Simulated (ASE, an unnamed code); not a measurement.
# How settings change the result for 1/2<111> screw dislocation dipole in a Li-Ta solid solution (120 atoms), part 2 of 2

Aim: see how far forces, energy and pressure of 1/2<111> screw dislocation dipole in a Li-Ta solid solution (120 atoms) move when the settings change, and what each change costs. A setting counts as converged where the r.m.s. difference of forces stays under 1 % of the r.m.s. force.

unnamed code; Kohn-Sham DFT, PBE, PAW (set soft_2), plane waves.

The cell: 90 Li and 30 Ta. The cell is under 6 Å thick along one periodic direction. The host structure and its lattice constant were typed by rule, without a check against the phase diagram. No spin–orbit coupling is included.

So far. Step 3 (Cutoff 300 eV): Forces differ from the reference by 0.67 meV/Å r.m.s., 0.14 % of their size, well within a tolerance of 1 %; the energy by +5.1 meV/atom. The setting is coarser than the default on purpose. Step 4 (Functional BLYP): Forces differ from the reference by 72 meV/Å r.m.s., 15 % of their size; the pressure by +0.84 GPa.

**5. Support functions low**

The cell is solved in localised support functions. The level low gives here a grid of 144×96×12 points and a radius of 4.10 Å.

This step: Kohn-Sham DFT, PBE, PAW (set soft_2), localised support functions (low) (unnamed code).

input.yaml

```yaml
crystal:
  lattice:
    - [33.89016, 0.0, 0.0]
    - [0.0, 24.45812, -1.49775]
    - [0.0, 0.0, 2.9955]
  atoms:
    [... the 120 atom lines of step 2 ...]
kpoints:
  mp_grid: { grid: [1, 1, 7] }
hamiltonian:
  xc: pbe
scf:
  occupations: { method: methfessel_paxton, width: 0.15 }
  eigensolver: { kind: { support_functions: { accuracy: low } } }
  max_iter: 150
output:
  forces: true
  stress: true
```

Started as:

```bash
dft run input.yaml --threads 4 --pin off --max-ram 8192MiB --backend cpu --events-out ev --progress --plain --runs-dir out
```

Numbers of over 12 decimals in the logs are rounded to 6 here.

What it wrote:

```text
Warning: scf.eigensolver.kind.support_functions: disabling space-group detection — the functions' gradient is summed over unrotated k-points, so no spatial operation reduces the k-mesh or symmetrises the density; time reversal is kept, so that k and −k are solved as one point where they differ and the mesh holds both, and exact exchange and, on two spinor components, a DFT+U term hold to it where the run has them: [...]
settings of this run that can trade accuracy for cost: scf.eigensolver.kind.support_functions; scf.eigensolver.kind.support_functions.accuracy: low [...]
[...]
Crystal: 120 atoms, lattice volume = 2482.939 Å³
Basis set: ecut = 420 eV, 48053 PW (Γ), exchange–correlation on 480×360×48 points (8 copies of the dense FFT grid, shifted against one another)
Bands: 396, of which v1, the nominal top of the filled ones, is band 330 counted from 1 (329 counted from 0)
Symmetry: 1 space group operations
k-points: 4 of 7 (time reversal used)
[...]
Eigensolver: Support functions (low, 144×96×12 points, laid for a spacing of at most 0.257060 Å, radius 4.104318 Å, 2 species' potentials softened for the grid, 1 wholly corrected for its errors in the mean over positions, 2 with the egg-box correction, energy correction by stochastic trace)
[...]
SCF iter   1: F=—  HF=-316347.657685 eV  |F-HF|=—  |Δ(HF+E_count)|=         —  Δρ=4.04e-2  dr2=2.56e2  ethr=1.00e-1
[...]
SCF iter   8: F=—  HF=-316339.320299 eV  |F-HF|=—  |Δ(HF+E_count)|=   2.67e-3  S|Δr|=    0.00e0  Δρ=3.68e-5  dr2=1.89e-4  ethr=2.16e-7  κ⁻¹=1.5e-5(r=6)
SCF iter   9: F=-316339.322269 eV  HF=-316339.322279 eV  |F-HF|=9.70e-6  |Δ(HF+E_count)|=   1.98e-3  S|Δr|=    0.00e0  Δρ=1.23e-5  dr2=1.44e-5  ethr=2.87e-8
SCF 1 converged in 9 iterations: F = -316339.338688 eV  dr2 = 1.44e-5
[...]
SCF converged after 9 iterations
[...]
Free energy (F): -316339.338688 eV
[...]
Internal energy: -316339.304832 eV  (E = F + TS)
E sigma→0 (E₀):  -316339.330224 eV
Entropy (-TS):   -0.033857 eV (-0.282 meV/atom)
Fermi energy:    4.579193 eV
[...]
Σ components = -316339.338688   (vs F -316339.338688, Δ=0.00e0)
--- Forces (eV/Å), atoms counted from 1 ---
  atom   1  Li    -0.12873716     0.01319958    -0.11696649
  atom   2  Li     0.15900346    -0.09634028    -0.07096746
  atom   3  Li    -0.03600712    -0.03677628     0.00508294
  atom   4  Li     0.01804799    -0.01997486     0.01901889
[...]
atom 120  Li     0.05656776     0.05397291     0.12739037
  max |Σ_I F_I| component: 4.46e-2 eV/Å
--- Stress (GPa, compression-positive) ---
       -4.130710       0.597451       0.050346
        0.597453      -4.135150      -0.071012
        0.050351      -0.071011     -11.602135
  P = ⅓ Tr σ = -6.6227 GPa (-66.227 kbar)
--- Band table (eV) ---
[...]
guard bands above this table: 23 of the run's 396 bands (output.publish_guard_bands: true publishes all)
[...]
```

Run time: 2.3 min. Hardware: 4 threads of Intel Xeon Platinum 8488C (Sapphire Rapids), shared host; peak memory 3.5 GiB.

The program notes that the band table was not solved further than the SCF left it and it switched symmetry off.

Keys that differ from the reference: support_functions.accuracy = "low" and scf.max_iter = 150.

Forces differ from the reference by 2 meV/Å r.m.s., 0.43 % of their size, within a tolerance of 1 %; the energy by -0.25 meV/atom.

**6. Γ point alone**

Γ alone is the cheapest sampling; it is sound only if the cell is large enough.

This step: Kohn-Sham DFT, PBE, PAW (set soft_2), plane waves (unnamed code).

input.yaml, the sections that differ from step 5:

```yaml
kpoints:
  mp_grid: { grid: [1, 1, 1] }
scf:
  occupations: { method: methfessel_paxton, width: 0.15 }
output:
  forces: true
  stress: true
  populations: true
  dos:
    method: { smearing: { sigma: 0.15 } }
    de: 0.1
    projected: { site_lists: { Li: [Li], Ta: [Ta] } }
  eigenvalues: true
# crystal, hamiltonian: as in step 5
```

What it wrote:

```text
[...]
Crystal: 120 atoms, lattice volume = 2482.939 Å³
Basis set: ecut = 420 eV, 48053 PW (Γ), exchange–correlation on 480×360×48 points (8 copies of the dense FFT grid, shifted against one another)
Bands: 450, of which v1, the nominal top of the filled ones, is band 330 counted from 1 (329 counted from 0)
Symmetry: 1 space group operations
[...]
k-points: 1
[...]
SCF iter   1: F=—  HF=-316479.930305 eV  |F-HF|=—  |Δ(HF+E_count)|=         —  Δρ=4.14e-2  dr2=2.29e2  ethr=1.77e-3  ⟨swp⟩=10.0  Hψ=2319  notcnv=0
[...]
SCF iter  16: F=-316470.133736 eV  HF=-316470.133736 eV  |F-HF|=6.90e-8  |Δ(HF+E_count)|=   5.65e-9  S|Δr|=    0.00e0  Δρ=6.35e-7  dr2=7.64e-8  ethr=1.52e-11  ⟨swp⟩=10.0  Hψ=1733  notcnv=0
SCF 1 converged in 16 iterations: F = -316470.133736 eV  dr2 = 7.64e-8
[...]
SCF converged after 16 iterations
[...]
Free energy (F): -316470.133736 eV
[...]
Internal energy: -316469.974745 eV  (E = F + TS)
E sigma→0 (E₀):  -316470.093988 eV
Entropy (-TS):   -0.158991 eV (-1.325 meV/atom)
Fermi energy:    3.909871 eV
Step filling:    the computed levels leave a gap of 0.0162 eV = 0.1 smearing widths at the electron count; against every level under it full and every level over it empty, smearing changes F+E_penalty+E_count by -93.254 meV and its σ→0 estimate by -53.506 meV
[...]
--- Forces (eV/Å), atoms counted from 1 ---
  atom   1  Li     0.03469240    -0.24237407    -0.06901631
  atom   2  Li    -0.17790682     0.06587060    -0.04573462
  atom   3  Li    -0.08295481    -0.06237099     0.00011340
  atom   4  Li     0.01741399    -0.02657860     0.01886044
  atom   5  Li    -0.00764378    -0.02875597    -0.01574984
  atom   6  Ta     0.25158315     0.01101279     0.72823704
  atom   7  Ta    -0.10777305    -0.16016597    -0.01412114
  atom   8  Ta    -0.19618074     0.19739315     0.50749306
  atom   9  Ta    -0.18932041     0.05157837    -0.50270797
  atom  10  Li     0.44507617    -0.49631855     0.03650537
  atom  11  Li    -0.09982608    -0.02854693     0.00794826
  atom  12  Li    -0.09836698    -0.13867619     0.04659177
  atom  13  Li     0.09205681    -0.33371553    -0.01887426
  atom  14  Ta     0.07068615    -0.32574839    -0.32634571
[...]
atom 119  Ta     0.07626865     0.11594794    -0.00401265
  atom 120  Li    -0.15255531    -0.32338682     0.05170902
  max |Σ_I F_I| component: 4.80e-5 eV/Å
--- Stress (GPa, compression-positive) ---
        3.277271      -0.038447      -0.053363
       -0.038447       2.766028      -0.516218
       -0.053363      -0.516218     -30.589268
  P = ⅓ Tr σ = -8.1820 GPa (-81.820 kbar)
--- Band table (eV) ---
[...]
--- Löwdin populations: 120 sites ---
  site symbol       q [e]
     0     Li      3.0584
     1     Li      3.0019
     2     Li      2.9584
[...]
119     Li      2.9184
  spilling = 0.009214 (of n_electrons = 660.000000)
```

The job ended after 36 s (4 threads; peak memory 3.5 GiB).

Forces differ from the reference by 451 meV/Å r.m.s., 97 % of their size, far over a tolerance of 1 %; the energy by -1090 meV/atom and the pressure by -1.6 GPa. The setting is coarser than the default on purpose.

**7. All settings compared**

Differences are against the plane-wave reference (Kohn-Sham DFT, PBE, PAW (set soft_2), plane waves), whose r.m.s. force component is 0.463 eV/Å. Energies are set beside the reference only for runs with its functional, potentials and electron count. The program adds a Pulay correction for the finite basis to its stress, so pressure follows the cutoff otherwise than in a code without one. Times are for 4 threads of Intel Xeon Platinum 8488C (Sapphire Rapids), shared host. The reference's time includes the DOS, ELF and grids, which some other runs skip.

```csv
run,"Δ force, r.m.s. (meV/Å)",share of r.m.s. force (%),Δ energy (meV/atom),Δ pressure (GPa),cycles,time,host memory (GiB)
reference,-,-,-,-,10,5.2 min,6.8
cutoff 300 eV,0.665,0.144,5.06,0.0085,11,3.2 min,6.0
functional BLYP,71.7,15.5,-,0.839,11,4.9 min,6.8
support functions low,2,0.432,-0.252,0.0035,9,2.3 min,3.5
Γ point alone,451,97.4,-1090,-1.56,16,36 s,3.5
```

**8. The reference in detail**

The comparisons rest on this run, so its electronic structure is set out here.

Length of the force by element:

```
element  coordination  atoms  mean length of the force (eV/Å)  spread   least   most
     Li           all     90                            0.183  0.0834  0.0258  0.356
     Ta           all     30                             1.39   0.715   0.122   2.65
```

States in the cell by windows of 1 eV, zero at the Fermi level; the larger projections on atomic orbitals stand beside the total:

```csv
from (eV),to (eV),total,Ta d,Li s,Ta s
-18,-7,0.0,0.0,0.0,0.0
-7,-6,0.3,0.0,0.0,0.2
-6,-5,3.2,0.1,0.8,2.3
-5,-4,10.2,0.6,3.1,6.3
-4,-3,17.3,2.7,5.9,8.5
-3,-2,35.5,10.8,16.6,7.3
-2,-1,79.5,45.8,26.3,4.3
-1,0,95.7,63.2,19.7,3.8
0,1,91.1,50.6,14.7,3.0
1,2,57.6,31.1,9.1,1.7
```

The stored curve holds about 242 of the 660 electrons; the rest, give or take the few that broadening carries across the Fermi level, lie in deeper levels below its range.

The levels nearest the highest filled one (over half full), pooled over k-points and spins:

```csv
level less the highest filled one (eV),occupation
-0.0273,1.32
-0.0196,1.24
-0.0155,1.19
-0.0136,1.17
-0.0077,1.10
0,1.02
0.0046,0.965
0.0149,0.849
0.0186,0.808
0.0225,0.765
0.0272,0.715
0.0284,0.701
```

ELF in the ab plane at fractional z = 0.442, with atoms of Li and Ta within 0.2 Å of it. It is the smooth field of the valence electrons, not physical close to the nuclei.

Values in units of 1e-1, 13 rows by 16 columns, each cell a mean:
```
4.9 4.0 4.5 3.4 4.0 3.4 3.7 3.9 3.7 4.4 3.2 3.5 4.9 5.0 4.3 2.9
4.1 3.6 4.7 3.2 3.3 3.3 4.5 2.5 4.1 2.9 3.9 4.0 3.6 5.3 2.4 4.3
4.3 3.1 4.4 2.9 3.2 2.8 4.0 4.1 3.0 3.6 4.9 4.9 3.3 1.8 2.0 5.1
3.4 3.5 3.7 3.1 3.5 3.7 4.8 3.7 3.7 2.1 3.1 4.5 4.3 4.5 3.1 4.5
3.8 3.3 3.8 3.0 4.1 3.8 4.3 3.6 4.1 2.4 2.9 4.3 5.1 3.9 2.4 3.9
4.0 3.1 5.1 3.7 4.4 2.2 3.6 4.5 4.3 4.0 2.5 2.7 3.6 3.5 3.5 4.7
4.4 3.2 5.7 3.1 3.6 4.5 3.5 2.6 3.4 5.4 3.8 4.3 1.4 4.8 5.7 4.5
3.5 2.8 4.7 3.4 4.1 3.6 4.6 2.7 2.5 4.4 4.8 4.9 4.8 1.9 2.7 4.5
5.4 4.5 3.6 3.1 3.6 4.2 3.8 2.7 3.1 4.3 5.2 3.7 4.3 3.4 4.5 4.0
4.6 4.1 4.5 3.6 3.7 4.1 3.3 2.6 3.7 4.6 3.8 2.8 4.2 3.1 4.2 3.4
3.4 3.1 4.1 2.7 5.3 5.0 4.9 3.2 4.4 3.5 3.7 3.9 3.5 4.1 4.7 3.4
3.6 3.5 5.0 2.0 1.9 3.9 3.1 2.5 4.8 3.8 4.4 3.4 1.2 2.9 2.1 2.4
3.9 3.8 4.5 3.4 4.4 4.1 3.7 3.0 3.2 5.3 3.8 3.3 4.0 4.7 5.1 3.2
```
Columns run along a (16.0 Å, from fractional 0.01 to 0.49 of the cell), rows up along b (24.5 Å). Atoms in or near the plane, at fractional coordinates: Li at (0.33, 0.00), Li at (0.37, 0.30), Ta at (0.08, 0.00), Li at (0.42, 0.60), Li at (0.21, 0.50), Ta at (0.29, 0.50), Li at (0.08, 0.40), Li at (0.46, 0.90), Ta at (0.33, 0.80), Ta at (0.21, 0.70), Li at (0.08, 0.60), Li at (0.21, 0.90), Li at (0.08, 0.80).

Electrostatic potential energy in the ab plane at fractional z = 0.442, with atoms of Li and Ta within 0.2 Å of it. With pseudopotentials it is smooth inside the atoms' cores, unlike the true potential.

Ten even steps from '0' (-27 eV) to '9' (8 eV), each cell a mean:
```
99999999998655899999999999765689998657999999
77899999999999999999999777999998889999888899
12589999899999999999997313799875568999766789
99999999998766799999999999999999999999999999
99999999972000158998889999999999986226999988
99999999986433589999999999999999998778999999
11258999889999999999985223689987679999999999
00148998778999998999984112589986578999999999
88899999999999999999889999999999999999999998
99999999999877899973127999877789999888999851
99999998888999999998889999999999999999999998
33689841001589998899999999999974368999988999
55789852112689998999999999999975578999988999
99988888999999999998889999988899999999999865
99974479999999999987678999853589999999999731
99999999999999999999999999999999999999999988
43689999999999731279999999999998899998511589
77889999999999876789999999999999999999867899
98742247997433589999999997311248999889999999
98631137986211379999999996200147998878999999
88899999999988999999999988888899999999999999
22589998889999975689998535899999999999766899
88999999999999999999999988999999999999999999
99998899998534799999999998643479996336899999
```
Columns run along a (16.0 Å, from fractional 0.20 to 0.67 of the cell; values clipped at the 3rd and 97th percentile), rows up along b (24.5 Å). Atoms in or near the plane, at fractional coordinates: Li at (0.58, 0.00), Li at (0.62, 0.30), Li at (0.33, 0.00), Li at (0.37, 0.30), Li at (0.54, 0.50), Li at (0.42, 0.60), Li at (0.21, 0.50), Ta at (0.29, 0.50), Li at (0.46, 0.90), Ta at (0.33, 0.80), Ta at (0.21, 0.70), Li at (0.21, 0.90).

Within 0.4 eV of the Fermi level the largest share is Ta d (74 % of the projected weight).

**9. Local order**

Bonds and neighbours are counted at the geometry of the runs.

Density 4.05 g/cm³, 20.69 Å³ an atom.

Pair distribution functions g(r), in bins of 0.2 Å:

| r (Å) | total | Li-Li | Li-Ta | Ta-Ta |
| --- | --- | --- | --- | --- |
| 2.80 | 0.27 | 0.18 | 0.40 | 0.27 |
| 3.00 | 6.79 | 7.48 | 4.75 | 12.57 |
| 3.20 | 0.53 | 0.53 | 0.43 | 1.06 |
| 3.40 | 2.69 | 2.85 | 2.50 | 2.45 |
| 3.60 | 1.12 | 1.03 | 1.21 | 1.39 |
| 3.80 | 0.06 | 0.05 | 0.07 | 0.00 |
| 4.00 | 0.03 | 0.02 | 0.05 | 0.00 |
| 4.20 | 0.02 | 0.01 | 0.02 | 0.00 |
| 4.40 | 0.02 | 0.00 | 0.06 | 0.00 |
| 4.60 | 0.15 | 0.16 | 0.15 | 0.10 |
| 4.80 | 1.99 | 1.97 | 2.01 | 1.97 |
| 5.00 | 1.83 | 1.86 | 1.83 | 1.69 |
| 5.20 | 0.17 | 0.15 | 0.16 | 0.33 |
| 5.40 | 0.26 | 0.24 | 0.24 | 0.52 |
| 5.60 | 2.00 | 1.97 | 2.04 | 1.94 |
| 5.80 | 3.38 | 3.40 | 3.47 | 2.61 |
| 6.00 | 1.83 | 1.96 | 1.43 | 2.96 |
| 6.20 | 0.25 | 0.22 | 0.26 | 0.41 |
| 6.40 | 0.10 | 0.08 | 0.13 | 0.05 |
| 6.60 | 0.13 | 0.13 | 0.12 | 0.25 |
| 6.80 | 0.39 | 0.38 | 0.44 | 0.19 |
| 7.00 | 0.40 | 0.38 | 0.46 | 0.27 |
| 7.20 | 0.33 | 0.35 | 0.28 | 0.42 |
| 7.40 | 1.15 | 1.05 | 1.26 | 1.27 |
| 7.60 | 3.13 | 3.22 | 3.07 | 2.71 |
| 7.80 | 1.72 | 1.74 | 1.69 | 1.77 |

Local excerpt of 15 atoms (numbers count through the whole input) about Li39, picked at random; x, y, z are measured from there.

```
atom      x      y      z  distance (Å)     Fx     Fy  Fz (eV/Å)
Li39   0.00   0.00   0.00          0.00   0.12  -0.07       0.04
Li43  -1.39  -2.41   0.71          2.87   0.13  -0.01      -0.10
Li67   1.42   2.49  -0.71          2.96   0.03  -0.01       0.01
Li39   0.00   0.00  -3.00          3.00   0.12  -0.07       0.04
Li39   0.00   0.00   3.00          3.00   0.12  -0.07       0.04
Li40   2.78   0.05   1.14          3.01   0.03   0.02      -0.10
Li70  -2.85   0.00  -0.99          3.01  -0.08   0.14      -0.07
Ta44   1.42  -2.42  -1.33          3.11   0.50  -1.67       0.10
Li66  -1.45   2.48   1.20          3.12   0.00   0.04       0.13
Ta44   1.42  -2.42   1.67          3.27   0.50  -1.67       0.10
Li40   2.78   0.05  -1.85          3.35   0.03   0.02      -0.10
Li66  -1.45   2.48  -1.79          3.39   0.00   0.04       0.13
Li70  -2.85   0.00   2.01          3.49  -0.08   0.14      -0.07
Li43  -1.39  -2.41  -2.28          3.60   0.13  -0.01      -0.10
Li67   1.42   2.49   2.29          3.67   0.03  -0.01       0.01
```

**10. Outcome**

```
free energy per atom        : -2636.1609 eV/atom
density                     : 4.048 g/cm³
pressure                    : -6.626 GPa
r.m.s. force component      : 0.4631 eV/Å
wall time of the 5 DFT runs : 16 min
```

No finished run tests a higher cutoff or a denser k-mesh on its own, so convergence there is open, and in a cell without a clear gap sampling can be the largest error. Of the numerical variants, cutoff 300 eV (0.14 %) and support functions low (0.43 %) stay within 1 % of the reference; Γ point alone (97 %) lies over 1 %. The change to functional BLYP moves the forces by 72 meV/Å r.m.s. (15 %). Differences between support functions and plane waves include what basis error the plane-wave run still has.

51 levels are partly filled, by over 2 % (on the run's k-points), as in a metal.

Caveats: The geometry was built by rule, was displaced at random and isn't relaxed at this level: its force components are 0.46 eV/Å r.m.s. The stress is far from hydrostatic: its diagonal is -4.1, -4.1, -11.6 GPa, compression counted positive. The pressure of -6.6 GPa says that the cell would shrink at this level of theory.

[Logs are printed without paths, hosts, clocks, repeated set-up lines and the standing remarks that a program may print on its own settings, such as how far it seeks lower states.]

[Hosts, paths, dates, database ids (printed as entryN), source tags and the programs' standing remarks are cut or masked in the printed files.]
